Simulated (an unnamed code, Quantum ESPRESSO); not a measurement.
# MgCdS2 (invented, alpha-NaFeO2 type): band edges in two programs, part 2 of 4

How far can the band-edge numbers of MgCdS2 (invented, alpha-NaFeO2 type) be trusted? Compute them twice, with different programs.

Quantum ESPRESSO 7.5 and the unnamed code; DFT PBEsol, scalar-relativistic, plane waves, GBRV ultrasoft pseudopotentials (the session's first sound run).

So far. Step 2 (Ground state, Quantum ESPRESSO): At this level the gap is 1.46 eV on the k-mesh of the self-consistent run, which can miss the band edges.

## Step 3: Bands over the whole zone, Quantum ESPRESSO

Transport needs the bands over the whole zone. They are solved at fixed density on 12×12×12 points, with empty bands.

nscf.in reads:

```
 &control
  verbosity = 'high'
    calculation='nscf',
    prefix='x',
    outdir='./tmp',
    pseudo_dir='./pseudo',
 /
 &system
  nbnd = 27
    ibrav=0,
    nat=4,
    ntyp=3,
    ecutwfc=45.0,
    ecutrho=270.0,
    occupations='fixed',
 /
 &electrons
  diago_full_acc = .true.
  diago_thr_init = 1.0d-9
    conv_thr=1.0d-12,
    mixing_beta=0.7,
    electron_maxstep=100,
 /
ATOMIC_SPECIES
 Mg     24.3050  Mg.upf
 Cd    112.4140  Cd.upf
 S      32.0600  S.upf
CELL_PARAMETERS angstrom
     1.876186251    1.083216637    6.113877733
    -1.876186251    1.083216637    6.113877733
     0.000000000   -2.166433274    6.113877733
ATOMIC_POSITIONS crystal
 Mg     0.000000000   0.000000000   0.000000000
 Cd     0.500000000   0.500000000   0.500000000
 S      0.253775025   0.253775025   0.253775025
 S      0.746224975   0.746224975   0.746224975
K_POINTS automatic
 12 12 12 0 0 0
```

Command:

```sh
> OMP_NUM_THREADS=1 mpirun -n 4 pw.x -nk 4 -in nscf.in > nscf.out
```

The log of the run:

```text
[banner, memory and clock lines left out]
Program PWSCF v.7.5

     Atomic positions and unit cell read from directory:
     ./tmp/x.save/

     Message from routine setup:
     using ibrav=0 with symmetry is DISCOURAGED, use correct ibrav instead

     G-vector sticks info

     bravais-lattice index     =            0
     lattice parameter (alat)  =      12.2575  a.u.
     unit-cell volume          =     503.1018 (a.u.)^3
     number of atoms/cell      =            4
     number of atomic types    =            3
     number of electrons       =        34.00
     number of Kohn-Sham states=           27
     kinetic-energy cutoff     =      45.0000  Ry
     charge density cutoff     =     270.0000  Ry
     Exchange-correlation= SLA  PW   PSX  PSC
                           (   1   4  10   8   0   0   0)

     celldm(1)=  12.257454  celldm(2)=   0.000000  celldm(3)=   0.000000
     celldm(4)=   0.000000  celldm(5)=   0.000000  celldm(6)=   0.000000

     crystal axes: (cart. coord. in units of alat)
               a(1) = (   0.289251   0.166999   0.942574 )
               a(2) = (  -0.289251   0.166999   0.942574 )
               a(3) = (   0.000000  -0.333998   0.942574 )

     reciprocal axes: (cart. coord. in units 2 pi/alat)
               b(1) = (  1.728604  0.998010  0.353642 )
               b(2) = ( -1.728604  0.998010  0.353642 )
               b(3) = (  0.000000 -1.996020  0.353642 )

     PseudoPot. # 1 for Mg read from file:
     ./pseudo/Mg.upf
     Pseudo is Ultrasoft, Zval = 10.0
     Using radial grid of  821 points,  7 beta functions with:
                l(1) =   0
                l(2) =   0
                l(3) =   0
                l(4) =   1
                l(5) =   1
                l(6) =   2
                l(7) =   2
     Q(r) pseudized with  8 coefficients,  rinner =    1.200   1.200   1.200
                                                       1.200   1.200

     PseudoPot. # 2 for Cd read from file:
     ./pseudo/Cd.upf
     Pseudo is Ultrasoft + core correction, Zval = 12.0
     Using radial grid of  889 points,  6 beta functions with:
                l(1) =   0
                l(2) =   0
                l(3) =   1
                l(4) =   1
                l(5) =   2
                l(6) =   2
     Q(r) pseudized with  6 coefficients,  rinner =    1.000   1.000   1.000
                                                       1.000   1.000

     PseudoPot. # 3 for S  read from file:
     ./pseudo/S.upf
     Pseudo is Ultrasoft + core correction, Zval =  6.0
     Using radial grid of  907 points,  6 beta functions with:
                l(1) =   0
                l(2) =   0
                l(3) =   1
                l(4) =   1
                l(5) =   2
                l(6) =   2
     Q(r) pseudized with  8 coefficients,  rinner =    1.300   1.300   1.300
                                                       1.300   1.300

     atomic species   valence    mass     pseudopotential
     Mg               10.00    24.30500     Mg( 1.00)
     Cd               12.00   112.41400     Cd( 1.00)
     S                 6.00    32.06000     S ( 1.00)

     12 Sym. Ops., with inversion, found

   Cartesian axes

     site n.     atom                  positions (alat units)
         1        Mg     tau(   1) = (   0.0000000   0.0000000   0.0000000  )
         2        Cd     tau(   2) = (   0.0000000   0.0000000   1.4138607  )
         3        S      tau(   3) = (   0.0000000  -0.0000000   0.7176050  )
         4        S      tau(   4) = (  -0.0000000  -0.0000000   2.1101163  )

   Crystallographic axes

     site n.     atom                  positions (cryst. coord.)
         1        Mg     tau(   1) = (  0.0000000  0.0000000  0.0000000  )
         2        Cd     tau(   2) = (  0.5000000  0.5000000  0.5000000  )
         3        S      tau(   3) = (  0.2537750  0.2537750  0.2537750  )
         4        S      tau(   4) = (  0.7462250  0.7462250  0.7462250  )

     number of k points=   189
                       cart. coord. in units 2pi/alat
        k(    1) = (   0.0000000   0.0000000   0.0000000), wk =   0.0011574
        k(    2) = (   0.0000000  -0.1663350   0.0294701), wk =   0.0069444
        k(    3) = (   0.0000000  -0.3326700   0.0589403), wk =   0.0069444
        k(    4) = (   0.0000000  -0.4990049   0.0884104), wk =   0.0069444
        k(    5) = (   0.0000000  -0.6653399   0.1178805), wk =   0.0069444
        k(    6) = (   0.0000000  -0.8316749   0.1473507), wk =   0.0069444
        [...]

                       cryst. coord.
        k(    1) = (   0.0000000   0.0000000   0.0000000), wk =   0.0011574
        k(    2) = (  -0.0000000  -0.0000000   0.0833333), wk =   0.0069444
        k(    3) = (  -0.0000000  -0.0000000   0.1666667), wk =   0.0069444
        k(    4) = (  -0.0000000  -0.0000000   0.2500000), wk =   0.0069444
        k(    5) = (  -0.0000000  -0.0000000   0.3333333), wk =   0.0069444
        k(    6) = (   0.0000000   0.0000000   0.4166667), wk =   0.0069444
        [...]

     Dense  grid:    37681 G-vectors     FFT dimensions: (  72,  72,  72)

     Smooth grid:    20449 G-vectors     FFT dimensions: (  54,  54,  54)

     The potential is recalculated from file :
     ./tmp/x.save/charge-density

     negative rho (up, down):  2.171E-02 0.000E+00
     Starting wfcs are   22 randomized atomic wfcs +    5 random wfcs

     Band Structure Calculation
     Davidson diagonalization with overlap

     Computing kpt #:     1  of    48 on this pool

     Computing kpt #:     2  of    48 on this pool

     Computing kpt #:     3  of    48 on this pool

     Computing kpt #:     4  of    48 on this pool

     Computing kpt #:     5  of    48 on this pool

     Computing kpt #:     6  of    48 on this pool

     Computing kpt #:     7  of    48 on this pool

     Computing kpt #:     8  of    48 on this pool

     Computing kpt #:     9  of    48 on this pool

     Computing kpt #:    10  of    48 on this pool

     Computing kpt #:    11  of    48 on this pool

     Computing kpt #:    12  of    48 on this pool

     Computing kpt #:    13  of    48 on this pool

     Computing kpt #:    14  of    48 on this pool

     Computing kpt #:    15  of    48 on this pool

     Computing kpt #:    16  of    48 on this pool

[...]
Computing kpt #:    41  of    48 on this pool

     Computing kpt #:    42  of    48 on this pool

     Computing kpt #:    43  of    48 on this pool

     Computing kpt #:    44  of    48 on this pool

     Computing kpt #:    45  of    48 on this pool

     Computing kpt #:    46  of    48 on this pool

     Computing kpt #:    47  of    48 on this pool

     Computing kpt #:    48  of    48 on this pool

     ethr =  1.00E-09,  avg # of iterations = 47.4

     End of band structure calculation

          k = 0.0000 0.0000 0.0000 (  2503 PWs)   bands (ev):

   -67.0856 -34.0484 -34.0405 -34.0405  -5.4205  -4.1067  -0.2048  -0.1908
    -0.1908   0.1069   0.1069   2.4593   7.0353   7.0353   7.0466   7.1146
     7.1146   9.6220  11.2912  13.7063  13.7063  15.3626  15.8168  15.8168
    16.7671  18.7005  18.7005

          k = 0.0000-0.1663 0.0295 (  2557 PWs)   bands (ev):

   -67.0856 -34.0484 -34.0408 -34.0406  -5.3590  -4.0991  -0.1917  -0.1770
    -0.1616   0.1034   0.1061   2.5265   6.5069   6.6471   6.9714   7.0406
     7.1628  10.1018  11.6709  13.2791  13.9035  15.4492  15.7408  15.9068
    16.7801  17.4361  18.4512

          k = 0.0000-0.3327 0.0589 (  2570 PWs)   bands (ev):

   -67.0855 -34.0483 -34.0415 -34.0408  -5.1830  -4.0767  -0.1766  -0.1456
    -0.0713   0.0989   0.1115   2.7339   5.5978   5.7995   6.7696   6.8853
     7.0982  10.9114  12.0769  13.1856  14.4288  14.8488  15.5716  16.0813
    16.5033  16.5919  18.3047

          k = 0.0000-0.4990 0.0884 (  2572 PWs)   bands (ev):

   -67.0855 -34.0481 -34.0425 -34.0411  -4.9200  -4.0418  -0.1640  -0.1220
     0.0107   0.1285   0.1414   3.0796   4.6970   4.9039   6.4905   6.7142
     6.9163  11.0844  12.1520  13.9128  14.4888  14.5586  15.0769  16.1010
    16.1867  16.9693  18.6192

     [... levels at further points cut ...]
          k = 0.0000 0.0000-0.5305 (  2586 PWs)   bands (ev):

   -67.0856 -34.0485 -34.0405 -34.0405  -4.8819  -4.8371  -0.1874  -0.1874
    -0.1160   0.1076   0.1076   4.1771   4.3126   6.6855   6.6855   7.4503
     7.4503  11.5222  11.6036  14.4593  14.6403  14.6403  15.4100  15.4100
    15.5941  17.0341  17.0341

     highest occupied, lowest unoccupied level (ev):     7.4503    8.7708

     XML data file, pseudopotentials, collected wavefunctions
```

Hardware: 4 MPI ranks of Arm Neoverse V1, shared host.

This step gave:

```yaml
gap_on_the_band_mesh: 1.321 eV
```

[end of part 2 of 4]

[Launcher and loader lines and one remark on files are left out of these logs.]

[Logs are printed without paths, hosts, clocks, repeated set-up lines and the standing remarks that a program may print on its own settings, such as how far it seeks lower states.]

[Hosts, paths, dates, database ids (printed as entryN), source tags and the programs' standing remarks are cut or masked in the printed files.]
